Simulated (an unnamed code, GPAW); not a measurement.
# STM contrast on a 8-layer slab of Pt(111)

Wanted: filled- and empty-state images of a 8-layer slab of Pt(111), with its work function.

Calculated with GPAW 26.7.0 and the unnamed code; unnamed-code plane waves; slab in vacuum with a dipole correction, relaxation; PAW set soft_1, in the first sound run; inputs show where later runs differ.

Most raw output is cut from this account.

**1. Starting point**

The cell holds 8 atoms: 8 Pt. Cell: a = 2.772 Å, b = 2.772 Å, c = 31.842 Å, α = 90.0°, β = 90.0°, γ = 60.0°. Vacuum lies along c.

Structure file:

```cif
data_structure
_symmetry_space_group_name_H-M 'P 1'
_symmetry_Int_Tables_number 1
_cell_length_a 2.7719
_cell_length_b 2.7719
_cell_length_c 31.8425
_cell_angle_alpha 90.000
_cell_angle_beta 90.000
_cell_angle_gamma 60.000
_cell_volume 211.88
loop_
_atom_site_label
_atom_site_type_symbol
_atom_site_fract_x
_atom_site_fract_y
_atom_site_fract_z
_atom_site_occupancy
Pt1 Pt 0.66667 0.66667 0.25124 1
Pt2 Pt 0.00000 0.00000 0.32231 1
Pt3 Pt 0.33333 0.33333 0.39339 1
Pt4 Pt 0.66667 0.66667 0.46446 1
Pt5 Pt 0.00000 0.00000 0.53554 1
Pt6 Pt 0.33333 0.33333 0.60661 1
Pt7 Pt 0.66667 0.66667 0.67769 1
Pt8 Pt 0.00000 0.00000 0.74876 1
```

**2. Relaxing the atoms**

The atoms are relaxed first, since the surface dipole, and with it the work function, follows the positions of the outer layers. The lowest 4 atoms are held at bulk positions and keep their forces.

input.yaml

```yaml
crystal:
  lattice:
    - [2.7718585823, 0.0, 0.0]
    - [1.3859292911, 2.4004999479, 0.0]
    - [0.0, 0.0, 31.8424913866]
  atoms:
    - { symbol: Pt, position: [0.6666666667, 0.6666666667, 0.2512366229] }
    - { symbol: Pt, position: [0.0, 0.0, 0.3223118735] }
    - { symbol: Pt, position: [0.3333333333, 0.3333333333, 0.3933871241] }
    - { symbol: Pt, position: [0.6666666667, 0.6666666667, 0.4644623747] }
    - { symbol: Pt, position: [0.0, 0.0, 0.5355376253] }
    - { symbol: Pt, position: [0.3333333333, 0.3333333333, 0.6066128759] }
    - { symbol: Pt, position: [0.6666666667, 0.6666666667, 0.6776881265] }
    - { symbol: Pt, position: [0.0, 0.0, 0.7487633771] }
kpoints:
  mp_grid: { grid: [13, 13, 1] }
hamiltonian:
  xc: pbe
  pseudopotentials: { kind: paw, paw: { folder: soft_1 } }
scf:
  occupations: { method: fermi_dirac, width: 0.1 }
efield:
  axis: 3
  dipole_correction: true
  ramp_width: 0.05
relax:
  f_tol: 0.02
  max_steps: 60
  constraints: [{ sites: [0, 1, 2, 3] }]
output:
  write_potential: true
  write_density: true
  volumetric_format: npy
```

Started as:

```console
> dft run input.yaml --threads 4 --pin off --max-ram 8192MiB --backend cpu --events-out ev --progress --plain --runs-dir out
```

Elapsed: 44 s, on 4 threads of Arm Neoverse V1, shared host; peak memory 0.81 GiB; 2.9 min of CPU time.

The steps of the relaxation:

```
step  energy less that of the first step (eV)  largest force component (eV/Å)
   1                                   0.0000                          0.5622
   2                                  -0.0448                          0.3342
   3                                  -0.0591                          0.0224
   4                                  -0.0594                          0.0026
```

Forces are held to the 6 operations that the run works with; a distortion that breaks them can't arise in this run.

The atoms that moved most (Å):

```
atom     dx     dy     dz  length
 Pt8  0.000  0.000  0.271   0.271
 Pt7  0.000  0.000  0.186   0.186
 Pt6  0.000  0.000  0.128   0.128
 Pt5  0.000  0.000  0.067   0.067
```

Final coordinates:

```
Pt
1.0
     2.77186    0.00000    0.00000
     1.38593    2.40050    0.00000
     0.00000    0.00000   31.84249
Pt
8
Direct
  0.66667 0.66667 0.25124
  0.00000 0.00000 0.32231
  0.33333 0.33333 0.39339
  0.66667 0.66667 0.46446
  0.00000 0.00000 0.53765
  0.33333 0.33333 0.61064
  0.66667 0.66667 0.68354
  0.00000 0.00000 0.75729
```

Numbers from this step:

```yaml
free_energy: -100196.6272 eV
smearing_term_ts: 0.4769 eV
symmetry_operations: 6
upper_work_function: 5.701 eV
lower_work_function: 5.647 eV
dipole_along_the_normal: -0.001983 e·Å
dipole_field: -0.001693 V/Å
vacuum_level_above: 16.54 eV
vacuum_level_below: 16.49 eV
```

The electrostatic potential energy of an electron (with the applied field's), less the Fermi level, planar mean oscillates, so the rows of the table below give means over windows of 2.36 Å about each position, cut where the curve ends. Its maxima inside the range that stand out by 2 % of the span (Å: eV): 9.1: -0.332, 11.4: -0.609, 13.7: -0.620, 15.9: 0.0406, 18.3: 0.0467, 20.6: 0.0180, 23.0: 0.440. Its minima: 8.0: -23.3, 10.3: -23.5, 12.5: -23.6, 14.7: -23.5, 17.1: -23.5, 19.5: -23.5, 21.8: -23.4, 24.2: -23.1.

Electrostatic potential energy of an electron (with the applied field's), less the Fermi level, planar mean against z; means over each step:

z (Å), electrostatic potential energy of an electron (with the applied field's), less the Fermi level, planar mean (eV) and a bar from the least value:
```
     1.18        5.7 ##############################
     3.54        5.6 ##############################
     5.90        4.8 ############################
     8.26      -11.4 #
    10.62      -11.9 
    12.98      -12.0 
    15.34      -11.7 #
    17.70      -11.7 #
    20.06      -11.7 #
    22.42      -11.4 #
    24.78       -8.3 ######
    27.14        5.6 ##############################
    29.50        5.7 ##############################
```

The valence density, planar mean oscillates, so the rows of the table below give means over windows of 2.36 Å about each position, cut where the curve ends. Its maxima inside the range that stand out by 2 % of the span (Å: e/Å³): 8.0: 2.31, 10.3: 2.32, 12.5: 2.34, 14.7: 2.32, 17.1: 2.33, 19.5: 2.33, 21.8: 2.31, 24.2: 2.29. Its minima: 9.1: 0.324, 11.4: 0.326, 13.7: 0.328, 15.9: 0.294, 18.3: 0.296, 20.6: 0.297, 23.0: 0.291.

Valence density, planar mean against z; means over each step:

z (Å), valence density, planar mean (e/Å³) and a bar:
```
     3.54       0.00 
     5.90       0.04 #
     8.26       1.16 #############################
    10.62       1.17 ##############################
    12.98       1.18 ##############################
    15.34       1.16 ##############################
    17.70       1.16 ##############################
    20.06       1.16 ##############################
    22.42       1.15 #############################
    24.78       0.98 #########################
    27.14       0.00 
    29.50       0.00
```

The relaxation lowered the energy of the cell by 0.0594 eV.

**3. The slab's potential**

The work function is the vacuum plateau of the electrostatic potential less the Fermi level; a dipole layer lets the two faces have plateaus of their own.

This step: GPAW, PAW setups; slab in vacuum (GPAW 26.7.0).

run.py

```python
import json
import numpy as np
from ase import Atoms
from ase.dft.stm import STM
from gpaw import GPAW, PW

slab = Atoms(
    ['Pt', 'Pt', 'Pt', 'Pt', 'Pt', 'Pt', 'Pt', 'Pt'],
    positions=[
        [2.77186, 1.60033, 8.00000],
        [0.00000, 0.00000, 10.26321],
        [1.38593, 0.80017, 12.52643],
        [2.77186, 1.60033, 14.78964],
        [0.00000, -0.00000, 17.12015],
        [1.38593, 0.80017, 19.44422],
        [2.77186, 1.60033, 21.76572],
        [0.00000, -0.00000, 24.11387]],
    cell=[[2.77186, 0.0, 0.0], [1.38593, 2.4005, 0.0], [0.0, 0.0, 31.84249]],
    pbc=[True, True, False])

slab.calc = GPAW(mode=PW(400), xc='PBE', kpts={'size': (13, 13, 1), 'gamma': True},
                 occupations={'name': 'fermi-dirac', 'width': 0.1}, nbands='160%',
                 convergence={'density': 1e-05}, maxiter=200,
                 poissonsolver={'dipolelayer': 'xy'},
                 symmetry={'tolerance': 1e-3}, txt='slab.txt')
result = {}
energy = slab.get_potential_energy()
fermi = slab.calc.get_fermi_level()
v = slab.calc.get_electrostatic_potential().mean((0, 1)) - fermi
n = slab.calc.get_pseudo_density().mean((0, 1))
L = slab.cell[2, 2]
z = np.arange(len(v)) * L / len(v)
low, high = slab.positions[:, 2].min(), slab.positions[:, 2].max()
below, above = np.interp([low - 5.8, high + 5.8], z, v)
slopes = [np.interp(x, z, np.gradient(v, z)) for x in (low - 5.8, high + 5.8)]
eps = np.array([[slab.calc.get_eigenvalues(k, s) for k in range(len(slab.calc.get_ibz_k_points()))]
                for s in range(slab.calc.get_number_of_spins())]) - fermi
top, bottom = eps[eps < 0].max(), eps[eps > 0].min()
dipole = slab.get_dipole_moment()[2]
print(f'energy {energy:.4f} eV, Fermi level {fermi:.4f} eV, dipole {dipole:.5f} e A')
print(f'potential 5.8 A off the faces, from the Fermi level: lower {below:.4f} eV, upper {above:.4f} eV')
print(f'slope of the potential there: lower {slopes[0]:.5f}, upper {slopes[1]:.5f} eV/A')
print(f'nearest levels on the mesh: {top:.4f} and {bottom:.4f} eV')
print('magnetic moment', round(slab.get_magnetic_moment(), 3))
result.update(energy=energy, fermi=fermi, dipole=dipole, below=below, above=above, slopes=slopes, edges=[top, bottom],
              z=z.tolist(), v=v.tolist(), n=n.tolist(), positions=slab.positions.tolist(),
              forces=slab.get_forces(apply_constraint=False).tolist(), moments=slab.get_magnetic_moments().tolist())

# Images need the states of the whole zone, up to time reversal
slab.calc = slab.calc.fixed_density(symmetry={'point_group': False}, txt='states.txt', nbands='250%',
                                    convergence={'bands': 'CBM+1.8'})
stm = STM(slab)
result['stm'] = []
for bias in [-2.0, -1.0, 1.5]:
    height = high + 3.0
    current = stm.get_averaged_current(bias, height)
    x, y, h = stm.scan(bias, current)
    i, f = divmod(height / L * stm.ldos.shape[2], 1)
    I = abs((1 - f) * stm.ldos[:, :, int(i)] + f * stm.ldos[:, :, int(i) + 1])
    print(f'bias {bias} V: mean current at 3.0 A {current:.4e}, corrugation {np.ptp(h):.4f} A')
    result['stm'].append(dict(bias=bias, current=current, h=(h - high).tolist(), I=I.tolist()))
json.dump(result, open('result.json', 'w'))
```

Started as:

```console
> OMP_NUM_THREADS=1 OPENBLAS_NUM_THREADS=1 python run.py
```

This step gave:

| Item | Value |
| --- | --- |
| dipole along the normal | -0.001676 e·Å |
| levels nearest the Fermi level on the mesh | -0.003749, 0.001430 eV from the Fermi level |
| upper work function | 5.673 eV |
| lower work function | 5.620 eV |
| corrugation -2 | 0.1160 Å |
| corrugation -1 | 0.1623 Å |
| corrugation 1.5 | 0.1030 Å |

The electrostatic potential energy of an electron (without an applied field's), less the Fermi level, planar mean oscillates, so the rows of the table below give means over windows of 2.27 Å about each position, cut where the curve ends. Its maxima inside the range that stand out by 2 % of the span (Å: eV): 9.1: -0.295, 11.4: -0.523, 13.6: -0.502, 15.9: 0.0871, 18.3: 0.0796, 20.6: 0.0688, 23.0: 0.535. Its minima: 8.0: -26.9, 10.3: -27.1, 12.6: -27.1, 14.8: -27.0, 17.1: -27.1, 19.5: -26.9, 21.8: -27.1, 24.2: -26.8.

The electrostatic potential energy of an electron (without an applied field's), less the Fermi level, planar mean by z; means over each step:

z (Å), electrostatic potential energy of an electron (without an applied field's), less the Fermi level, planar mean (eV) and a bar from the least value:
```
     1.14        5.6 ##############################
     3.41        5.6 ##############################
     5.68        5.2 #############################
     7.95      -11.4 #
    10.22      -12.1 
    12.49      -12.1 
    14.76      -12.0 
    17.03      -11.9 
    19.30      -11.9 
    21.57      -11.8 #
    23.84      -11.4 #
    26.11        4.6 ############################
    28.38        5.7 ##############################
    30.65        5.7 ##############################
```

The pseudo valence density, planar mean oscillates, so the rows of the table below give means over windows of 2.38 Å about each position, cut where the curve ends. Its maxima inside the range that stand out by 2 % of the span (Å: e/Å³): 8.0: 2.39, 10.2: 2.34, 12.6: 2.41, 14.7: 2.38, 17.1: 2.42, 19.5: 2.39, 21.7: 2.30, 24.0: 2.34. Its minima: 9.1: 0.323, 11.5: 0.329, 13.6: 0.321, 16.0: 0.297, 18.2: 0.302, 20.6: 0.294, 23.0: 0.284.

The pseudo valence density, planar mean by z; means over each step:

```csv
z (Å),"pseudo valence density, planar mean (e/Å³)"
3.57,5.4e-5
5.95,0.0494
8.33,1.03
10.71,1.04
13.09,1.05
15.47,1.03
17.85,1.04
20.23,1.04
22.61,1.03
24.99,0.769
27.37,0.00149
29.75,0
```

Tip height over the top atom over a1 and a2. Sample bias -2 V, constant current at the mean current 3.0 Å over the top atom.

Ten even steps from '0' (2.96 Å) to '9' (3.07 Å):
```
99875311113578
88875310001357
67765310000135
45554310000013
23333210000001
11222111000001
11000011100001
11000001111111
21000000123333
43200000234555
65320000235677
87532000235788
98753111135789
99864211124689
```
Columns: a1 from 0 to 0.929; rows upwards: a2 from 0 to 0.929.

Local density of states summed over the bias window over a1 and a2. Sample bias -2 V, constant height 3.0 Å over the top atom.

Ten even steps from '0' (2.26 × 1e-4 arbitrary) to '9' (3.02 × 1e-4 arbitrary):
```
99864211112468
78764310001346
56654310000134
34443210000012
22332210000001
11111111000001
10000001100001
10000000111111
21000000122332
32100000123444
54310000134566
76431000134678
98642100124689
99753211123579
```
Columns: a1 from 0 to 0.929; rows upwards: a2 from 0 to 0.929.

Tip height over the top atom over a1 and a2. Sample bias -1 V, constant current at the mean current 3.0 Å over the top atom.

Ten even steps from '0' (2.94 Å) to '9' (3.10 Å):
```
99975311113579
89876420002467
77775420000245
55655320000023
23443210000001
11121111000001
10000001100001
10000000112221
21000000123443
53100000135565
75420000245777
87641000146789
99753100135799
99875211125789
```
Columns: a1 from 0 to 0.929; rows upwards: a2 from 0 to 0.929.

Local density of states summed over the bias window over a1 and a2. Sample bias -1 V, constant height 3.0 Å over the top atom.

Ten even steps from '0' (1.19 × 1e-4 arbitrary) to '9' (1.82 × 1e-4 arbitrary):
```
99864210012468
88865310001356
66664310000134
34543210000012
22332210000001
11111110000000
00000000000000
10000000111111
21000000122332
32100000123454
64310000134666
86531000135688
98642100124689
99863210123689
```
Columns: a1 from 0 to 0.929; rows upwards: a2 from 0 to 0.929.

Tip height over the top atom over a1 and a2. Sample bias 1.5 V, constant current at the mean current 3.0 Å over the top atom.

Values in Å, 14 rows by 14 columns:
```
3.06 3.06 3.05 3.04 3.02 3.00 2.98 2.97 2.97 2.98 3.00 3.02 3.04 3.05
3.05 3.05 3.05 3.04 3.02 3.00 2.99 2.98 2.97 2.98 2.99 3.00 3.02 3.04
3.03 3.04 3.04 3.03 3.02 3.00 2.99 2.98 2.97 2.97 2.98 2.99 3.00 3.02
3.01 3.02 3.02 3.02 3.01 3.00 2.99 2.98 2.97 2.97 2.97 2.98 2.99 3.00
2.99 3.00 3.00 3.00 3.00 2.99 2.98 2.98 2.97 2.97 2.97 2.97 2.98 2.98
2.98 2.98 2.98 2.98 2.98 2.98 2.98 2.97 2.97 2.97 2.97 2.97 2.97 2.97
2.97 2.97 2.97 2.97 2.97 2.97 2.97 2.97 2.97 2.98 2.98 2.98 2.98 2.97
2.98 2.97 2.97 2.96 2.96 2.96 2.97 2.97 2.98 2.98 2.99 2.99 2.99 2.98
2.99 2.98 2.97 2.96 2.96 2.96 2.96 2.97 2.98 2.99 3.00 3.00 3.00 3.00
3.01 3.00 2.98 2.97 2.96 2.96 2.96 2.97 2.98 3.00 3.01 3.02 3.02 3.02
3.03 3.02 3.00 2.98 2.97 2.96 2.96 2.97 2.98 3.00 3.02 3.03 3.04 3.04
3.05 3.04 3.02 3.00 2.98 2.97 2.97 2.97 2.98 3.00 3.02 3.04 3.05 3.05
3.06 3.05 3.04 3.02 3.00 2.98 2.97 2.97 2.98 3.00 3.02 3.04 3.05 3.06
3.06 3.06 3.05 3.03 3.01 2.99 2.98 2.97 2.98 2.99 3.01 3.03 3.05 3.06
```
Columns: a1 from 0 to 0.929; rows upwards: a2 from 0 to 0.929.

Local density of states summed over the bias window over a1 and a2. Sample bias 1.5 V, constant height 3.0 Å over the top atom.

Values in units of 1e-4 arbitrary, 14 rows by 14 columns:
```
3.2 3.2 3.2 3.1 3.0 2.9 2.8 2.7 2.7 2.8 2.9 3.0 3.1 3.2
3.2 3.2 3.2 3.1 3.0 2.9 2.8 2.7 2.7 2.7 2.8 2.9 3.0 3.1
3.0 3.1 3.1 3.0 3.0 2.9 2.8 2.7 2.7 2.7 2.7 2.8 2.9 3.0
2.9 3.0 3.0 3.0 2.9 2.9 2.8 2.7 2.7 2.7 2.7 2.7 2.8 2.9
2.8 2.9 2.9 2.9 2.9 2.8 2.8 2.7 2.7 2.7 2.7 2.7 2.7 2.8
2.7 2.8 2.8 2.8 2.8 2.8 2.7 2.7 2.7 2.7 2.7 2.7 2.7 2.7
2.7 2.7 2.7 2.7 2.7 2.7 2.7 2.7 2.7 2.7 2.7 2.7 2.7 2.7
2.7 2.7 2.7 2.7 2.7 2.7 2.7 2.7 2.7 2.8 2.8 2.8 2.8 2.8
2.8 2.8 2.7 2.7 2.6 2.6 2.7 2.7 2.8 2.8 2.9 2.9 2.9 2.9
2.9 2.9 2.8 2.7 2.7 2.6 2.7 2.7 2.8 2.9 2.9 3.0 3.0 3.0
3.0 3.0 2.9 2.8 2.7 2.7 2.7 2.7 2.8 2.9 3.0 3.0 3.1 3.1
3.2 3.1 3.0 2.9 2.8 2.7 2.7 2.7 2.8 2.9 3.0 3.1 3.2 3.2
3.2 3.2 3.1 3.0 2.9 2.8 2.7 2.7 2.8 2.9 3.0 3.1 3.2 3.2
3.3 3.2 3.2 3.0 2.9 2.8 2.7 2.7 2.7 2.8 2.9 3.0 3.2 3.2
```
Columns: a1 from 0 to 0.929; rows upwards: a2 from 0 to 0.929.

Force by atom:

| atom | x (eV/Å) | y (eV/Å) | z (eV/Å) | size |
| --- | --- | --- | --- | --- |
| Pt1 | 0.000 | 0.000 | -0.540 | 0.540 |
| Pt2 | 0.000 | 0.000 | 0.186 | 0.186 |
| Pt3 | 0.000 | 0.000 | -0.021 | 0.021 |
| Pt4 | 0.000 | 0.000 | 0.384 | 0.384 |
| Pt5 | 0.000 | 0.000 | -0.001 | 0.001 |
| Pt6 | 0.000 | 0.000 | 0.000 | 0.000 |
| Pt7 | 0.000 | 0.000 | 0.008 | 0.008 |
| Pt8 | 0.000 | 0.000 | -0.015 | 0.015 |

The potential is flat to 3.1e-4 eV/Å where it is read, so the vacuum is wide enough. The geometry is the other program's minimum; here the largest force on a free atom is 0.015 eV/Å.

(Continued in part 2 of 2.)

[Logs are printed without paths, hosts, clocks, repeated set-up lines and the standing remarks that a program may print on its own settings, such as how far it seeks lower states.]

[Hosts, paths, dates, database ids (printed as entryN), source tags and the programs' standing remarks are cut or masked in the printed files.]
